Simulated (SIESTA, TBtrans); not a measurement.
# Green-function transport: 11 atomic layers of Si(001) between CoSi2(001) leads (relaxed at zero bias, lead layers held), part 2 of 3

Aim: how much does the transmission of 11 atomic layers of Si(001) between CoSi2(001) leads (relaxed at zero bias, lead layers held) hang on the level of theory, and what does each level cost? The current runs along the third cell vector; the first and last atoms are layers of the leads.

SIESTA 5.4.2 and TBtrans 5.4.2; PBE, numerical atomic orbitals (DZP), PseudoDojo norm-conserving files converted to PSML; other levels are named step by step (the session's first sound run).

So far. Step 2 (Relaxation with the leads held): The path lists 8 of the run's 9 geometries; the energy of the last one is missing from the table. From the first geometry to the last the energy changes by -0.482 eV. Step 3 (The electrode): SIESTA lists orbital radii in bohr. The longest on the lead's atoms, 6.84 bohr, is 3.62 Å, so two such orbitals overlap up to 7.24 Å; the nearest atoms of layers two apart are 12.30 Å apart.

## Step 4: Self-consistent junction, 0 V, case PBE, DZP, periodic

This step: PBE, numerical atomic orbitals (DZP), PseudoDojo norm-conserving files converted to PSML; periodic run of the junction (SIESTA 5.4.2).

System of this step: 11 atomic layers of Si(001) between CoSi2(001) leads as built, then relaxed. The cell holds 49 atoms: 12 Co and 37 Si. Cell: a = 3.818 Å, b = 3.818 Å, c = 49.133 Å, α = 90.0°, β = 90.0°, γ = 90.0°. Regions: left electrode layer, 12 atoms (4 Co and 8 Si); scattering region, 25 atoms (4 Co and 21 Si); right electrode layer, 12 atoms (4 Co and 8 Si). The structure's axis is c.

The junction runs as a periodic cell, and its Hamiltonian is saved for the transmission.

File DEV.fdf:

```
SystemLabel DEV
NumberOfAtoms 49
NumberOfSpecies 2
%block ChemicalSpeciesLabel
  1 27 Co
  2 14 Si
%endblock ChemicalSpeciesLabel
LatticeConstant 1.0 Ang
%block LatticeVectors
  3.818377 0.000000 0.000000
  0.000000 3.818377 0.000000
  0.000000 0.000000 49.132500
%endblock LatticeVectors
AtomicCoordinatesFormat Ang
%block AtomicCoordinatesAndAtomicSpecies
  0.000000 0.000000 0.675000 1
  1.909188 0.000000 2.025000 2
  0.000000 1.909188 2.025000 2
  1.909188 1.909188 3.375000 1
  1.909188 0.000000 4.725000 2
  0.000000 1.909188 4.725000 2
  0.000000 0.000000 6.075000 1
  1.909188 0.000000 7.425000 2
  0.000000 1.909188 7.425000 2
  1.909188 1.909188 8.775000 1
  1.909188 0.000000 10.125000 2
  0.000000 1.909188 10.125000 2
  0.000000 -0.000001 11.454381 1
  1.909182 -0.000002 12.748925 2
  -0.000005 1.909188 12.778278 2
  1.909185 1.909187 14.146581 1
  1.909188 -0.000002 15.310116 2
  -0.000001 1.909188 15.514765 2
  -0.000001 0.000001 17.012936 2
  1.909188 -0.000001 18.446001 2
  1.909188 1.909188 19.808781 2
  -0.000001 1.909188 21.166096 2
  -0.000000 -0.000000 22.529211 2
  1.909188 -0.000001 23.887951 2
  1.909188 1.909190 25.246982 2
  -0.000000 1.909188 26.610695 2
  -0.000000 -0.000001 27.968979 2
  1.909188 -0.000000 29.333172 2
  1.909192 1.909189 30.769947 2
  1.909190 0.000001 32.478509 2
  0.000001 1.909189 32.271083 2
  0.000002 0.000001 33.641567 1
  1.909189 -0.000002 35.043389 2
  -0.000001 1.909189 35.015026 2
  1.909187 1.909186 36.342301 1
  1.909188 -0.000002 37.685906 2
  -0.000001 1.909188 37.677816 2
  0.000000 0.000000 39.007500 1
  1.909188 0.000000 40.357500 2
  0.000000 1.909188 40.357500 2
  1.909188 1.909188 41.707500 1
  1.909188 0.000000 43.057500 2
  0.000000 1.909188 43.057500 2
  0.000000 0.000000 44.407500 1
  1.909188 0.000000 45.757500 2
  0.000000 1.909188 45.757500 2
  1.909188 1.909188 47.107500 1
  1.909188 0.000000 48.457500 2
  0.000000 1.909188 48.457500 2
%endblock AtomicCoordinatesAndAtomicSpecies
XC.Functional GGA
XC.Authors PBE
PAO.BasisSize DZP
PAO.EnergyShift 0.01 Ry
PAO.SplitNorm 0.15
Mesh.Cutoff 300 Ry
ElectronicTemperature 300 K
Spin non-polarized
MaxSCFIterations 200
SCF.MustConverge true
SCF.DM.Tolerance 0.0001
SCF.H.Tolerance 0.001 eV
SCF.Mixer.Method Pulay
SCF.Mixer.Weight 0.05
SCF.Mixer.History 10
WriteMullikenPop 1
%block kgrid.MonkhorstPack
  6 0 0 0.0
  0 6 0 0.0
  0 0 2 0.0
%endblock kgrid.MonkhorstPack
%block TS.Elecs
  Left
  Right
%endblock TS.Elecs
%block TS.Elec.Left
  HS ELEC.TSHS
  DM-init bulk
  chemical-potential Left
  semi-inf-direction -A3
  electrode-position 1
  bulk true
  Eta 0.0001 eV
  Out-of-core true
  tbt.Out-of-core false
%endblock TS.Elec.Left
%block TS.Elec.Right
  HS ELEC.TSHS
  DM-init bulk
  chemical-potential Right
  semi-inf-direction +A3
  electrode-position end -1
  bulk true
  Eta 0.0001 eV
  Out-of-core true
  tbt.Out-of-core false
%endblock TS.Elec.Right
%block TS.ChemPots
  Left
  Right
%endblock TS.ChemPots
%block TS.ChemPot.Left
  mu V/2
  contour.eq
    begin
      C-Left
      T-Left
    end
%endblock TS.ChemPot.Left
%block TS.Contour.C-Left
  part circle
  from -120.0 eV + V/2 to -10 kT + V/2
  points 40
  method g-legendre
%endblock TS.Contour.C-Left
%block TS.Contour.T-Left
  part tail
  from prev to inf
  points 10
  method g-fermi
%endblock TS.Contour.T-Left
%block TS.ChemPot.Right
  mu -V/2
  contour.eq
    begin
      C-Right
      T-Right
    end
%endblock TS.ChemPot.Right
%block TS.Contour.C-Right
  part circle
  from -120.0 eV - V/2 to -10 kT - V/2
  points 40
  method g-legendre
%endblock TS.Contour.C-Right
%block TS.Contour.T-Right
  part tail
  from prev to inf
  points 10
  method g-fermi
%endblock TS.Contour.T-Right
TS.Elecs.Neglect.Principal true
TS.Contours.Eq.Pole 2.5 eV
%block TS.Contours.nEq
  neq
%endblock TS.Contours.nEq
%block TS.Contour.nEq.neq
  part line
  from -|V|/2 - 5 kT to |V|/2 + 5 kT
  delta 0.02 eV
  method mid-rule
%endblock TS.Contour.nEq.neq
Diag.ParallelOverK true
SaveElectrostaticPotential true
DM.UseSaveDM true
SolutionMethod diagon
TS.HS.Save true
```

The run is started by

```
OMP_NUM_THREADS=1 mpirun -n 4 siesta DEV.fdf > periodic.scf0.out
```

Log:

```text
[set-up: chosen lines alone; mixer, timer, moment and ruler lines and repeats of a warning are left out throughout]
                           *  WELCOME TO SIESTA  *
reinit: Reading from file DEV.fdf
reinit: System Label: DEV
Semicore shell(s) with  8 electrons included in the valence for Co
# WARNING: This information might be incomplete!
siesta: System type = bulk
initatomlists: Number of atoms, orbitals, and projectors:     49   709   882
redata: Spin configuration                          = none
redata: Mesh Cutoff                                 =   300.0000 Ry
redata: Max. number of SCF Iter                     =      200
Total number of electrons:   352.000000
siesta: k-grid: Number of k-points = 46
Attempting to read DM from file... Failed...
InitMesh: MESH = 40 x 40 x 512 = 819200
InitMesh: Mesh cutoff (required, used) =   300.000   300.126 Ry
[...]
iscf     Eharris(eV)        E_KS(eV)     FreeEng(eV)     dDmax    Ef(eV) dHmax(eV)
   scf:    1   -53216.050016   -53945.244359   -53945.307187  1.725406 -3.565534 79.536689
   scf:    2   -36096.919590   -48493.056324   -48493.107209  0.400915 -4.207203596.011313
   scf:    3   -53888.319325   -54152.225845   -54152.260048  0.527025 -4.168277 45.993163
   scf:    4   -54161.980707   -54181.685692   -54181.718968  0.115943 -4.196163 25.329763
   scf:    5   -54082.050383   -54164.638580   -54164.668886  0.063230 -4.386313 63.324370
   scf:    6   -54228.777002   -54221.898470   -54221.930037  0.048044 -4.484941 10.372752
   scf:    7   -54228.725984   -54227.898499   -54227.929779  0.036940 -4.552726  2.570433
   scf:    8   -54228.257345   -54228.125773   -54228.157342  0.009254 -4.551092  1.819532
   scf:    9   -54228.213742   -54228.172404   -54228.204072  0.003364 -4.549144  1.363570
   scf:   10   -54228.724438   -54228.492093   -54228.524416  0.030057 -4.530827  1.061008
   scf:   11   -54228.644078   -54228.573405   -54228.605915  0.008165 -4.529647  0.868903
   scf:   12   -54229.100787   -54228.857344   -54228.890815  0.044820 -4.514121  1.516019
   scf:   13   -54229.015452   -54228.953640   -54228.986953  0.017124 -4.518421  0.304863
   scf:   14   -54229.000128   -54228.978493   -54229.012080  0.011124 -4.515642  0.142290
   scf:   15   -54228.998269   -54228.989206   -54229.022904  0.008632 -4.513456  0.155952
   scf:   16   -54228.991495   -54228.990548   -54229.024248  0.001076 -4.512651  0.106828
   scf:   17   -54228.994005   -54228.992362   -54229.026070  0.002135 -4.511403  0.093258
   scf:   18   -54228.994083   -54228.993289   -54229.027002  0.001614 -4.510162  0.083557
   scf:   19   -54228.994929   -54228.994224   -54229.027926  0.001910 -4.508690  0.025273
   scf:   20   -54228.994492   -54228.994373   -54229.028058  0.000318 -4.508354  0.027448
   scf:   21   -54228.994463   -54228.994426   -54229.028114  0.000526 -4.508245  0.021827
   scf:   22   -54228.994672   -54228.994560   -54229.028226  0.000645 -4.507707  0.011600
   scf:   23   -54228.994777   -54228.994677   -54229.028298  0.000488 -4.507318  0.005926
   scf:   24   -54228.994734   -54228.994706   -54229.028313  0.000102 -4.507122  0.004631
   scf:   25   -54228.994746   -54228.994727   -54229.028321  0.000064 -4.507018  0.005447
   scf:   26   -54228.994770   -54228.994749   -54229.028330  0.000101 -4.506872  0.003366
   scf:   27   -54228.994781   -54228.994765   -54229.028335  0.000110 -4.506757  0.002076
   scf:   28   -54228.994788   -54228.994777   -54229.028338  0.000043 -4.506672  0.001228
   scf:   29   -54228.994781   -54228.994779   -54229.028339  0.000072 -4.506611  0.001079
   scf:   30   -54228.994782   -54228.994780   -54229.028339  0.000025 -4.506590  0.000672
SCF Convergence by DM+H criterion
max |DM_out - DM_in|         :     0.0000249329
max |H_out - H_in|      (eV) :     0.0006721282
SCF cycle converged after 30 iterations
[...]
siesta: E_KS(eV) =           -54228.9948
[...]
Max    0.404639    constrained
[...]
siesta: Final energy (eV):
siesta:  Band Struct. =   -9165.727869
siesta:       Kinetic =   23773.254106
siesta:       Hartree =  142582.349924
siesta:         Edftu =       0.000000
siesta:       Eso     =       0.000000
siesta:    Ext. field =       0.000000
siesta:         Exch. =  -10126.567546
siesta:         Corr. =    -627.681416
siesta:     Bulk bias =       0.000000
siesta:   Exch.-corr. =  -10754.248962
siesta:  Ion-electron = -309550.022019
siesta:       Ion-ion =   99719.672171
siesta:       Ekinion =       0.000000
siesta: D3 dispersion =       0.000000
siesta:         Total =  -54228.994780
siesta:         Fermi =      -4.506590
[...]
WARNING: BASIS_ENTHALPY and BASIS_HARRIS_ENTHALPY files are deprecated. They will be removed in future releases.
[...]
Job completed
Job completed
```

Wall time 7.7 min (4 MPI ranks of Arm Neoverse V2, shared host); peak memory 1.9 GiB.

Numbers from this step:

```
free energy  : -54229.0283 eV
Fermi energy : -4.507 eV
orbitals     : 709
lead step    : -0.02244 eV
```

This run is periodic; the leads' self-energies come in only at the next step. Counted from each run's Fermi level, the end layer's on-site energies lie 0.022 eV from those of the bulk electrode, a small step on average. The largest force on an atom between the electrode layers is 0.40 eV/Å.

## Step 5: T(E) at 0 V, case PBE, DZP, periodic

This step: PBE, numerical atomic orbitals (DZP), PseudoDojo norm-conserving files converted to PSML; Hamiltonian of the periodic cell between leads' self-energies (TBtrans 5.4.2).

With the Hamiltonian fixed, the transmission follows on an energy grid along the real axis; no further self-consistency is needed.

File TBT.fdf:

```
TS.Voltage 0 eV
TBT.HS DEV.TSHS
%block TBT.k
  8 0 0 0.0
  0 8 0 0.0
  0 0 1 0.0
%endblock TBT.k
%block TBT.Contour.line
  from -1.02 eV to 1.02 eV
  delta 0.04 eV
  method mid-rule
%endblock TBT.Contour.line
TBT.T.Bulk true
TBT.DOS.Gf true
TBT.T.Eig 3
TBT.Elecs.Eta 0.0001 eV
%include DEV.fdf
```

The run is started by

```
OMP_NUM_THREADS=1 mpirun -n 4 tbtrans TBT.fdf > periodic.tbt0.out
```

Log:

```text
[set-up: chosen lines alone; mixer, timer, moment and ruler lines and repeats of a warning are left out throughout]
                           *  WELCOME TO TBtrans  *
reinit: Reading from file TBT.fdf
reinit: System Label: DEV
tbt: Number of transport k-points = 34
tbt: Electronic temperature (reference)             =  300.0000 K
tbt: No applied bias
tbt:           >> Electrodes <<
tbt: >> Left
tbt:   Chemical shift                               =    0.000000 eV
tbt:   Electronic temperature                       =  300.000000 K
tbt:   Electrode self-energy imaginary Eta          =  0.1000E-03 eV
tbt: >> Right
tbt:   Chemical shift                               =    0.000000 eV
tbt:   Electronic temperature                       =  300.000000 K
tbt:   Electrode self-energy imaginary Eta          =  0.1000E-03 eV
ts:              >> TBtrans contour <<
 Left principal cell is perfect!
 Right principal cell is perfect!
Region (25): [A]-device
  [ 13 -- 37 ]
  [ 1 -- 12 ]
  [ 13 -- 19 ]
  [ 38 -- 49 ]
  [ 30 -- 37 ]
Region (4): [TRI] device region
tbt: [memory] sum of electrode and sparse: 28.507 MB
tbt: Estimated file size of DEV.TBT.nc: 4.739 MB
[...]
Currents (ensure entire Fermi function window):
Left -> Right, V [V] / I [A]:  0.00000     V /  0.00000     A
Left -> Right, V [V] / P [W]:  0.00000     V /  0.00000     W
```

Elapsed: 2.9 min, on 4 MPI ranks; peak memory 0.31 GiB.

This step gave:

| Property | Result |
| --- | --- |
| transmission at the Fermi level | 0.01609 |
| open channels of the lead | 1.296 |
| conductance | 0.01637 G₀ |
| conductance per area | 8.70e12 S/m² |

One spin. Table of transmission by energy, zero at the Fermi level:

energy (eV), transmission and a bar:
```
   -1.000      0.195 #####################
   -0.960      0.216 #######################
   -0.920      0.278 ##############################
   -0.880      0.259 ############################
   -0.840      0.228 #########################
   -0.800      0.194 #####################
   -0.720      0.133 ##############
   -0.680      0.112 ############
   -0.640      0.119 #############
   -0.560      0.062 ######
   -0.520      0.049 #####
   -0.440      0.035 ###
   -0.400      0.030 ###
   -0.360      0.024 ##
   -0.280      0.019 ##
   -0.240      0.017 #
   -0.200      0.015 #
   -0.120      0.013 #
   -0.080      0.013 #
   -0.040      0.015 #
    0.000      0.016 #
    0.040      0.017 #
    0.080      0.020 ##
    0.120      0.025 ##
    0.200      0.032 ###
    0.240      0.029 ###
    0.280      0.023 ##
    0.360      0.011 #
    0.400      0.016 #
    0.440      0.006 
    0.520      0.005 
    0.560      0.006 
    0.640      0.008 
    0.680      0.009 #
    0.720      0.005 
    0.800      0.004 
    0.840      0.004 
    0.880      0.005 
    0.960      0.007 
    1.000      0.015 #
```

At the mean Fermi level; k in fractions of b1, b2. Transmission by k:

```tsv
k1	k2	weight	t
-0.375	0	0.03125	0.01569
-0.25	0	0.03125	0.03001
-0.125	0	0.03125	0.06257
0	0	0.01562	0.09474
0.5	0	0.01562	3.97e-8
-0.375	0.125	0.03125	1.06e-5
-0.25	0.125	0.03125	0.007167
-0.125	0.125	0.03125	0.03613
0	0.125	0.03125	0.06293
0.125	0.125	0.03125	0.03613
0.25	0.125	0.03125	0.007167
0.375	0.125	0.03125	1.06e-5
0.5	0.125	0.03125	6.03e-9
-0.375	0.25	0.03125	4.89e-11
-0.25	0.25	0.03125	0.06337
-0.125	0.25	0.03125	0.007156
0	0.25	0.03125	0.03081
0.125	0.25	0.03125	0.007156
0.25	0.25	0.03125	0.06337
0.375	0.25	0.03125	4.89e-11
0.5	0.25	0.03125	2.20e-12
-0.375	0.375	0.03125	5.03e-14
-0.25	0.375	0.03125	7.01e-11
-0.125	0.375	0.03125	1.94e-5
0	0.375	0.03125	0.03793
0.125	0.375	0.03125	1.94e-5
0.25	0.375	0.03125	7.01e-11
0.375	0.375	0.03125	5.03e-14
0.5	0.375	0.03125	1.39e-14
-0.375	0.5	0.03125	1.43e-14
-0.25	0.5	0.03125	1.50e-12
-0.125	0.5	0.03125	5.18e-9
0	0.5	0.01562	3.42e-8
0.5	0.5	0.01562	4.07e-15
```

Mulliken DOS an atom, one spin over height of the atomic layer and energy from the Fermi level.

Values in states/eV, 12 rows by 16 columns, each cell a mean:
```
0.07 0.09 0.12 0.11 0.08 0.05 0.03 0.03 0.03 0.05 0.07 0.11 0.11 0.10 0.07 0.06
0.07 0.07 0.08 0.08 0.05 0.04 0.04 0.04 0.04 0.05 0.06 0.08 0.08 0.09 0.07 0.06
0.10 0.07 0.10 0.10 0.06 0.03 0.03 0.03 0.03 0.03 0.06 0.11 0.12 0.09 0.10 0.07
0.12 0.07 0.08 0.08 0.06 0.06 0.06 0.07 0.06 0.06 0.06 0.08 0.08 0.08 0.11 0.08
0.16 0.10 0.12 0.10 0.07 0.03 0.02 0.01 0.02 0.03 0.06 0.10 0.11 0.12 0.14 0.09
0.16 0.10 0.14 0.13 0.09 0.03 0.02 0.01 0.02 0.03 0.07 0.13 0.13 0.12 0.14 0.10
0.21 0.10 0.13 0.13 0.06 0.02 0.02 0.01 0.02 0.02 0.05 0.11 0.12 0.12 0.18 0.13
0.30 0.13 0.12 0.09 0.05 0.02 0.02 0.01 0.02 0.02 0.05 0.08 0.10 0.15 0.25 0.17
0.37 0.18 0.18 0.12 0.08 0.04 0.03 0.02 0.03 0.03 0.07 0.11 0.14 0.20 0.31 0.20
0.54 0.22 0.21 0.13 0.11 0.07 0.05 0.04 0.04 0.06 0.10 0.13 0.17 0.27 0.46 0.27
0.58 0.24 0.22 0.10 0.09 0.07 0.06 0.06 0.07 0.07 0.10 0.12 0.25 0.52 0.72 0.39
1.21 0.55 0.51 0.30 0.09 0.08 0.08 0.08 0.08 0.08 0.08 0.10 0.18 0.34 0.50 0.25
```
Columns: height of the atomic layer (Å) from 11.5 to 37.7 (not evenly spaced); rows upwards: energy from the Fermi level (eV) from -1 to 1.

One spin. The open channels of the lead by energy, zero at the Fermi level:

energy (eV), open channels of the lead and a bar from the least value:
```
   -1.000       1.95 #####################
   -0.920       1.70 #################
   -0.800       1.89 ####################
   -0.720       2.51 ##############################
   -0.600       2.42 #############################
   -0.520       2.29 ##########################
   -0.440       2.17 ########################
   -0.320       1.80 ##################
   -0.240       1.86 ###################
   -0.160       1.61 ###############
   -0.040       1.30 ##########
    0.000       1.30 ##########
    0.040       1.30 ##########
    0.160       1.17 ########
    0.240       1.23 #########
    0.320       1.30 ##########
    0.440       1.05 ######
    0.520       0.92 ####
    0.600       0.80 ##
    0.720       0.81 ##
    0.800       0.75 #
    0.920       0.69 
    1.000       0.69
```

One spin; device region. The density of states, device by energy, zero at the Fermi level; read off at these points:

```tsv
energy (eV)	density of states, device (states/eV)
-1.000	5.41
-0.920	3.98
-0.880	13.7
-0.800	3.75
-0.760	9.24
-0.720	5.05
-0.600	5.15
-0.520	3.43
-0.440	3.46
-0.320	2.57
-0.240	2.43
-0.160	2.18
-0.040	2.47
0.000	3.02
0.040	2.26
0.160	2.00
0.240	2.12
0.320	1.86
0.400	3.55
0.440	1.22
0.520	1.14
0.560	3.61
0.600	1.22
0.720	2.52
0.800	0.934
0.920	2.05
1.000	3.06
```

Eigenchannel transmission against energy, zero at the Fermi level:

```tsv
energy (eV)	channel 1	channel 2	channel 3
-1.000	0.116	0.0648	0.0150
-0.920	0.193	0.0681	0.0162
-0.800	0.130	0.0506	0.0132
-0.720	0.0860	0.0367	0.0104
-0.600	0.0921	0.0210	0.00643
-0.520	0.0290	0.0151	0.00458
-0.440	0.0204	0.0110	0.00330
-0.320	0.0115	0.00730	0.00207
-0.240	0.00990	0.00525	0.00161
-0.160	0.00904	0.00398	0.00125
-0.040	0.0117	0.00276	8.2e-4
0.000	0.0129	0.00250	7.3e-4
0.040	0.0142	0.00228	6.7e-4
0.160	0.0269	0.00177	5.3e-4
0.240	0.0271	0.00150	5.2e-4
0.320	0.0155	0.00142	6.6e-4
0.440	0.00418	0.00114	3.5e-4
0.520	0.00304	0.00106	5.2e-4
0.600	0.0175	9.9e-4	4.1e-4
0.720	0.00387	9.0e-4	6.2e-4
0.800	0.00225	8.9e-4	3.3e-4
0.920	0.00720	8.5e-4	1.4e-4
1.000	0.0143	8.1e-4	1.3e-4
```

The conductance is 0.0164 G0. The largest eigenchannels at the Fermi level pass 0.013, 0.0025 and 7.3e-4 (means over the transverse mesh). By hand: With G0 = 2e²/h = 77.48 µS, G = 0.0164 × 77.48 µS = 1.27 µS, a resistance of 788 kΩ a cell. Per area that is a resistance of 0.115 Ω µm². The largest transmission lies at normal incidence, 0.095.

[end of part 2 of 3]

[Logs are printed without paths, hosts, clocks, repeated set-up lines and the standing remarks that a program may print on its own settings, such as how far it seeks lower states.]

[Hosts, paths, dates, database ids (printed as entryN), source tags and the programs' standing remarks are cut or masked in the printed files.]

[The hand estimate by Mott's formula is printed only where it lies within 25 % of the full integral.]
